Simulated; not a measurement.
# TiS2 monolayer (1T): modes against biaxial strain in the plane of the sheet, part 2 of 3

Wanted: the shifts of the zone-centre modes of TiS2 monolayer (1T) with strain.

DFT LDA, scalar-relativistic, plane waves, PAW; PAW set soft_1.

So far: The starting structure; Bringing the structure to rest.

## 2. Bringing the structure to rest (continued)

Electrostatic potential energy in the ac plane at fractional y = 0.000, with atoms of Ti within 0.2 Å of it. With pseudopotentials it is smooth inside the atoms' cores, unlike the true potential.

Ten even steps from '_' (-18 eV) to '@' (0 eV), each cell a mean:
```
@@@@@@@@@@@@@@@@@@@@@@@@@@@@@@@@@@
@@@@@@@@@@@@@@@@@@@@@@@@@@@@@@@@@@
@@@@@@@@@@@@@@@@@@@@@@@@@@@@@@@@@@
@@@@@@@@@@@@@@@@@@@@@@@@@@@@@@@@@@
@@@@@@@@@@@@@@@@@@@@@@@@@@@@@@@@@@
@@@@@@@@@@@@@@@@@@@@@@@@@@@@@@@@@@
@@@@@@@@@@@@@@@@@@@@@@@@@@@@@@@@@@
@@@@@@@@@@@@@@@@@@@@@@@@@@@@@@@@@@
@@@@@@@@@@@@@@@@@@@@@@@@@@@@@@@@@@
@@@@@@@@@@@@@@@@@@@@@@@@@@@@@@@@@@
@@@@@@@@@@@@@@@@@@@@@@@@@@@@@@@@@@
@@@@@@@@@@@@@@@@@@@@@@@@@@@@@@@@@@
@@@@@@@@@@@@@@@@@@@@@@@@@@@@@@@@@@
@@@@@@@@@@@@@@@@@@@@@@@@@@@@@@@@@@
############**++++++++**##########
________..::++**####**++::..______
::::::----++++++++++++++++----::::
@@@@@@@@%%%%%%########%%%%%%@@@@@@
@@@@@@@@@@@@@@@@@@@@@@@@@@@@@@@@@@
@@@@@@@@@@@@@@@@@@@@@@@@@@@@@@@@@@
@@@@@@@@@@@@@@@@@@@@@@@@@@@@@@@@@@
@@@@@@@@@@@@@@@@@@@@@@@@@@@@@@@@@@
@@@@@@@@@@@@@@@@@@@@@@@@@@@@@@@@@@
@@@@@@@@@@@@@@@@@@@@@@@@@@@@@@@@@@
```
Columns run along a (3.3 Å; values clipped at the 3rd and 97th percentile), rows up along c (29.5 Å). Atoms in or near the plane, at fractional coordinates: Ti at (0.00, 0.34).

## 3. Tight relaxation

Phonons need small forces and stress, so the relaxation is finished with tight tolerances on 15×15×1 k points.

The input, input.yaml:

```yaml
crystal:
  lattice:
    - [3.3209114587, 0.0, 0.0]
    - [-1.6604557294, 2.875993687, 0.0]
    - [0.0, 0.0, 29.504]
  atoms:
    - { symbol: Ti, position: [0.0, 0.0, 0.3389370933] }
    - { symbol: S, position: [0.3333333333, 0.6666666667, 0.3868888153] }
    - { symbol: S, position: [0.6666666667, 0.3333333333, 0.2909853713] }
  periodic: [true, true, false]
kpoints:
  mp_grid: { grid: [15, 15, 1] }
hamiltonian:
  xc: lda
  pseudopotentials: { kind: paw, paw: { folder: soft_1 }, xc_functional: pbe }
scf:
  occupations: { method: methfessel_paxton, width: 0.2 }
output:
  forces: true
  stress: true
  eigenvalues: true
relax:
  adjacent_minimum: "off"
  f_tol: 0.001
  max_steps: 60
  cell: { stress_2d_tol: 0.002 }
```

Started as:

```sh
$ dft run input.yaml --threads 4 --pin off --max-ram 16384MiB --backend cpu --events-out ev --progress --plain --runs-dir out
```

Numbers of over 12 decimals in the logs are rounded to 6 here.

Output:

```text
[...]
Crystal: 3 atoms, lattice volume = 281.790 Å³
Basis set: ecut = 420 eV, 5583 PW (Γ)
Bands: 16, of which v1, the nominal top of the filled ones, is band 12 counted from 1 (11 counted from 0)
Symmetry: 12 space group operations
[...]
k-points: 27 of 225
[...]
--- Relaxed structure (4 steps of the walk, 4 accepted, 1 SCFs on fresh bases) ---
[...]
cell:  # Å, volume = 281.6526 Å³
    - [3.320100, 2.886050399816416e-11, 0]
    - [-1.660050, 2.875291, 0]
    - [0, 0, 29.504]
  atoms:
    - { symbol: Ti, position: [0, 0, 0.338937] }
    - { symbol: S, position: [0.333333, 0.666667, 0.386907] }
    - { symbol: S, position: [0.666667, 0.333333, 0.290967] }
[key lines of the parts left out:]
SCF converged after 8 iterations
Free energy (F): -4193.312215 eV
Fermi energy:    -5.946869 eV
P = ½ c Tr σ = 0.0000 N/m
```

Wall time 13 s (4 threads of Arm Neoverse V1, shared host); peak memory 0.57 GiB.

Little changed from the start: no atom moved by 0.005 Å and no cell edge by 0.1 %.

Numbers from this step:

| Item | Value |
| --- | --- |
| area per atom | 3.182 Å² |

The largest force component left is 0.0062 meV/Å, within the tolerances set.

## 4. Zone-centre response at rest

Phonons follow from the second derivative of the energy, found here by linear response.

The modes at rest are the reference of the series.

input.yaml, the sections that differ from step 3:

```yaml
crystal:
  lattice:
    - [3.3200996716, 0.0, 0.0]
    - [-1.6600498358, 2.8752906586, 0.0]
    - [0.0, 0.0, 29.504]
  atoms:
    - { symbol: Ti, position: [0.0, 0.0, 0.3389370933] }
    - { symbol: S, position: [0.3333333333, 0.6666666667, 0.3869074204] }
    - { symbol: S, position: [0.6666666667, 0.3333333333, 0.2909667662] }
  periodic: [true, true, false]
output:
  eigenvalues: true
phonons:
  method: dfpt
# kpoints, hamiltonian, scf: as in step 3
# relax: removed
```

Output:

```text
Warning: crystal.symmetry: narrowed to the stabiliser of the run's FFT grids — unitary ops 12 → 6. A phonons.method: dfpt run fills in the rows of the dynamical matrix that it does not solve by its symmetry operations, which is exact only for operations that map its FFT grids onto themselves: filled in by any other, the frequencies could depend on the order in which like atoms are typed, or, by more than the grids' own error, on where the crystal sits among the grids' points. Excluded: 6 operations. The run can therefore solve more perturbations, solve them on more k-points, or both, and cost more. [rest of the remark cut]
[...]
Crystal: 3 atoms, lattice volume = 281.653 Å³
Basis set: ecut = 420 eV, 5583 PW (Γ), exchange–correlation on 48×48×400 points (8 copies of the dense FFT grid, shifted against one another)
Bands: 16, of which v1, the nominal top of the filled ones, is band 12 counted from 1 (11 counted from 0)
Symmetry: 12 space group operations
k-points: 64 of 225 (irreducible under 2 space group operations, time reversal used)
[...]
SCF iter   1: F=—  HF=-4194.246704 eV  |F-HF|=—  |Δ(HF+E_count)|=         —  Δρ=2.96e-2  dr2=3.15e0  ethr=3.10e-3  ⟨swp⟩=15.9  Hψ=10573  notcnv=0
[...]
SCF iter  12: F=-4193.312176 eV  HF=-4193.312176 eV  |F-HF|=3.91e-11  |Δ(HF+E_count)|=  8.19e-11  S|Δr|=    0.00e0  Δρ=8.53e-9  dr2=2.35e-13  ethr=1.00e-12  ⟨swp⟩=12.8  Hψ=9758  notcnv=0
SCF 1 converged in 12 iterations: F = -4193.312176 eV  dr2 = 2.35e-13
[...]
DFPT response loops at Γ: preconditioner auto → none (partly filled bands, converged f_vac=0.771); β = 0.50; Broyden in place of MSR1
SCF converged after 12 iterations
[...]
Free energy (F): -4193.312176 eV
[...]
Internal energy: -4193.313910 eV  (E = F + TS)
E sigma→0 (E₀):  -4193.312609 eV
Entropy (-TS):   0.001734 eV (0.578 meV/atom)
Fermi energy:    -5.946909 eV
Step filling:    the computed levels leave a gap of 0.0000 eV = 0.0 smearing widths at the electron count; against every level under it full and every level over it empty, smearing changes F+E_penalty+E_count by -0.091 meV and its σ→0 estimate by -0.525 meV
[...]
--- Band table (eV; the first three rows and the last of 64) ---
  k-point 0: bands = [... 8 lower, -8.6675, -7.4667, -5.6720, -5.6720, -5.4209, -5.4209, -4.8473, -1.9603]
  k-point 1: bands = [... 8 lower, -8.6460, -7.2860, -6.2736, -6.0574, -5.2334, -5.0462, -4.7009, -2.1941]
  k-point 2: bands = [... 8 lower, -8.5913, -7.2119, -6.9984, -6.5025, -5.2678, -4.6410, -4.4287, -2.6172]
  k-point 63: bands = [... 8 lower, -8.9744, -8.8370, -8.5687, -7.6278, -4.9178, -4.3540, -3.9445, -2.9196]
--- Phonons (Γ-DFPT): 6 representative perturbations + reference, on 64 of 225 k-points (Σ response iterations 31) ---
  ASR residual: 7.394e-5 → 0.000e0 eV/Å²; symmetrization residual: 2.651e-5 eV/Å²
  The last average, over the group as it would stand without the narrowing to the FFT grids, took up to 1.114e-6 eV/Å² of the zone centre's force constants
  ASR residual per site (eV/Å²): 7.39e-5 3.67e-5 3.73e-5
  Γ frequencies (cm⁻¹): 0.00 0.00 0.00 179.04 179.04 246.38 246.38 333.17 389.23
  non-analytic LO–TO correction: not included (Born effective charges unavailable; polar crystals: no LO–TO splitting at Γ)
```

The job ended after 67 s (4 threads; peak memory 1.3 GiB; 4.3 min of CPU time).

Numbers from this step:

```yaml
sum_rule_residual_before_enforcement: 7.39e-5 eV/Å²
point_group: -3m
highest_optical_mode_at_the_zone_centre_no_lo_to_term: 389.2 cm⁻¹
lowest_optical_zone_centre_mode: 179.0 cm⁻¹
```

Patterns of degenerate modes are one choice out of their space. The modes at Γ (shares of kinetic energy by element, %):

```tsv
mode	frequency (cm⁻¹)	symmetry	Ti %	S %
1	0.0	acoustic	43	57
2	0.0	acoustic	43	57
3	0.0	acoustic	43	57
4	179.0	Eu	57	43
5	179.0	Eu	57	43
6	246.4	Eg	0	100
7	246.4	Eg	0	100
8	333.2	A1g	0	100
9	389.2	A2u	57	43
```

Displacements in mode 4 (179.0 cm⁻¹), the largest set to 1:
```
Ti1  0.00  1.00  0.00
S2   0.00 -0.75  0.00
S3   0.00 -0.75  0.00
```

Displacements in mode 9 (389.2 cm⁻¹), the largest set to 1:
```
Ti1  0.00  0.00  1.00
S2   0.00  0.00 -0.75
S3   0.00  0.00 -0.75
```

Before it was imposed, the acoustic sum rule was missed by 7.4e-5 eV/Å². Small misses are needed for a sound result but don't prove that mesh and cutoff are converged. The lowest optical mode is real, 179 cm⁻¹.

## 5. Relaxation of a member: biaxial strain of +5 % in the plane of the sheet

The cell takes a biaxial strain of +5 % in the plane of the sheet. The cell is held, and the atoms relax in it.

input.yaml, the sections that differ from step 4:

```yaml
crystal:
  lattice:
    - [3.4861046551, 0.0, 0.0]
    - [-1.7430523276, 3.0190551916, 0.0]
    - [0.0, 0.0, 29.504]
  atoms:
    - { symbol: Ti, position: [0.0, 0.0, 0.3389370933] }
    - { symbol: S, position: [0.3333333333, 0.6666666667, 0.3849182856] }
    - { symbol: S, position: [0.6666666667, 0.3333333333, 0.292955901] }
  periodic: [true, true, false]
output:
  forces: true
  stress: true
  eigenvalues: true
relax:
  adjacent_minimum: "off"
  f_tol: 0.001
  max_steps: 60
# kpoints, hamiltonian, scf: as in step 4
# phonons: removed
```

Output:

```text
[...]
--- Relaxed structure (4 steps of the walk, 4 accepted, 0 SCFs on fresh bases) ---
  F+E_penalty+E_count = -4193.17697025 eV   max|allowed force component| = 2.669e-4 eV/Å
  cell:  # Å, volume = 310.5220 Å³
    - [3.486105, 2.88674773738789e-11, 0.0]
    - [-1.743052, 3.019055, 0.0]
    - [0.0, 0.0, 29.504]
  atoms:
    - { symbol: Ti, position: [0, 0, 0.3389370933] }
    - { symbol: S, position: [0.333333, 0.666667, 0.384414] }
    - { symbol: S, position: [0.666667, 0.333333, 0.293461] }
[key lines of the parts left out:]
SCF converged after 4 iterations
Free energy (F): -4193.176970 eV
Fermi energy:    -5.937602 eV
P = ½ c Tr σ = -4.1184 N/m
```

Wall time 10 s (4 threads); peak memory 0.57 GiB; 39 s of CPU time.

Relaxation path:

```tsv
step	energy less that of the first step (eV)	largest force component (eV/Å)
1	0.0000	0.1706
2	-0.0024	0.0390
3	-0.0025	0.0003
4	-0.0025	0.0003
```

The run keeps the 12 symmetry operations that it works with, so distortions that break them were not tested.

The atoms that moved most (Å):

```tsv
atom	dx	dy	dz	length
S3	0.000	0.000	0.015	0.015
S2	0.000	0.000	-0.015	0.015
```

The relaxed structure:

```
Ti S
1.0
     3.48610    0.00000    0.00000
    -1.74305    3.01906    0.00000
     0.00000    0.00000   29.50400
Ti S
1 2
Direct
  0.00000 0.00000 0.33894
  0.33333 0.66667 0.38441
  0.66667 0.33333 0.29346
```

This step gave:

```yaml
gap_on_the_k_mesh: 0.3077 eV
area_per_atom: 3.508 Å²
```

The largest force component left is 0.27 meV/Å.

## 6. Modes of this member: biaxial strain of +5 % in the plane of the sheet

The zone-centre modes follow for biaxial strain of +5 % in the plane of the sheet.

input.yaml, the sections that differ from step 5:

```yaml
crystal:
  lattice:
    - [3.4861046551, 0.0, 0.0]
    - [-1.7430523276, 3.0190551916, 0.0]
    - [0.0, 0.0, 29.504]
  atoms:
    - { symbol: Ti, position: [0.0, 0.0, 0.3389370933] }
    - { symbol: S, position: [0.3333333333, 0.6666666667, 0.384413564] }
    - { symbol: S, position: [0.6666666667, 0.3333333333, 0.2934606226] }
  periodic: [true, true, false]
scf:
  occupations: { method: fixed }
output:
  eigenvalues: true
phonons:
  method: dfpt
# kpoints, hamiltonian: as in step 5
# relax: removed
```

Output:

```text
[...]
Crystal: 3 atoms, lattice volume = 310.522 Å³
Basis set: ecut = 420 eV, 6033 PW (Γ), exchange–correlation on 48×48×400 points (8 copies of the dense FFT grid, shifted against one another)
Bands: 16, of which v1, the nominal top of the filled ones, is band 12 counted from 1 (11 counted from 0)
Symmetry: 12 space group operations
k-points: 64 of 225 (irreducible under 2 space group operations, time reversal used)
[...]
SCF iter   1: F=—  HF=-4194.196015 eV  |F-HF|=—  |Δ(HF+E_count)|=         —  Δρ=3.14e-2  dr2=3.96e0  ethr=3.10e-3  ⟨swp⟩=7.6  Hψ=7081  notcnv=0  defer=98
[...]
SCF iter  16: F=-4193.179118 eV  HF=-4193.179118 eV  |F-HF|=1.64e-11  |Δ(HF+E_count)|=  9.09e-12  Δρ=1.33e-7  dr2=3.19e-11  ethr=1.00e-12  ⟨swp⟩=16.7  Hψ=11902  notcnv=0
SCF 1 converged in 16 iterations: F = -4193.179118 eV  dr2 = 3.19e-11
[...]
DFPT response loops at Γ: preconditioner auto → none (the input reference at scf.mixing.eps_inf says where Resta's filter doesn't serve); β = 0.50; Broyden in place of MSR1
SCF converged after 16 iterations
Free energy (F): -4193.179118 eV
[...]
Internal energy: -4193.179118 eV  (E = F + TS)
E sigma→0 (E₀):  -4193.179118 eV
Fermi energy:    -6.170823 eV
[...]
--- Band table (eV; the first three rows and the last of 64) ---
  k-point 0: bands = [... 8 lower, -9.1243, -7.2031, -6.1708, -6.1708, -5.7632, -5.7632, -4.8469, -2.3113]
  k-point 1: bands = [... 8 lower, -9.1013, -7.0800, -6.6534, -6.4678, -5.5867, -5.4744, -4.7657, -2.5388]
  k-point 2: bands = [... 8 lower, -9.0386, -7.4682, -6.8710, -6.8428, -5.5340, -5.1059, -4.5973, -2.9548]
  k-point 63: bands = [... 8 lower, -9.0774, -8.8043, -8.5603, -7.5146, -5.2317, -4.6870, -4.5950, -3.2041]
[...]
ASR residual: 8.644e-5 → 0.000e0 eV/Å²; symmetrization residual: 1.157e-5 eV/Å²
[...]
ASR residual per site (eV/Å²): 8.64e-5 1.22e-5 1.50e-5
  Γ frequencies (cm⁻¹): 0.00 0.00 0.00 100.47 100.47 245.46 245.46 313.04 343.88
[...]
```

Wall time 61 s (4 threads); peak memory 1.3 GiB; 4 min of CPU time.

This step gave:

- gap on the k-mesh: 0.3081 eV
- sum-rule residual before enforcement: 8.64e-5 eV/Å²
- highest optical mode at the zone centre (no LO-TO term): 343.9 cm⁻¹
- lowest optical zone-centre mode: 100.5 cm⁻¹

Patterns of degenerate modes are one choice out of their space. Modes at Γ, with each element's share of the kinetic energy:

```tsv
mode	frequency (cm⁻¹)	symmetry	Ti %	S %
1	0.0	acoustic	43	57
2	0.0	acoustic	43	57
3	0.0	acoustic	43	57
4	100.5	Eu	57	43
5	100.5	Eu	57	43
6	245.5	Eg	0	100
7	245.5	Eg	0	100
8	313.0	A1g	0	100
9	343.9	A2u	57	43
```

Displacements in mode 5 (100.5 cm⁻¹), the largest set to 1:
```
Ti1  0.00  1.00  0.00
S2   0.00 -0.75  0.00
S3   0.00 -0.75  0.00
```

Displacements in mode 6 (245.5 cm⁻¹), the largest set to 1:
```
Ti1  0.00  0.00  0.00
S2  -0.19 -1.00  0.00
S3   0.19  1.00  0.00
```

The lowest optical mode is real, 100 cm⁻¹, and the highest lies at 343.9 cm⁻¹.

Between step 4 and this run (occupations fixed and strain 5 %) the value for the highest optical mode at the zone centre (no LO-TO term) moves from 389 cm⁻¹ to 344 cm⁻¹ (-12 %).

(Continued in part 3 of 3.)

[Logs are printed without paths, hosts, clocks, repeated set-up lines and the standing remarks that a program may print on its own settings, such as how far it seeks lower states.]

[Hosts, paths, dates, database ids (printed as entryN), source tags and the programs' standing remarks are cut or masked in the printed files.]
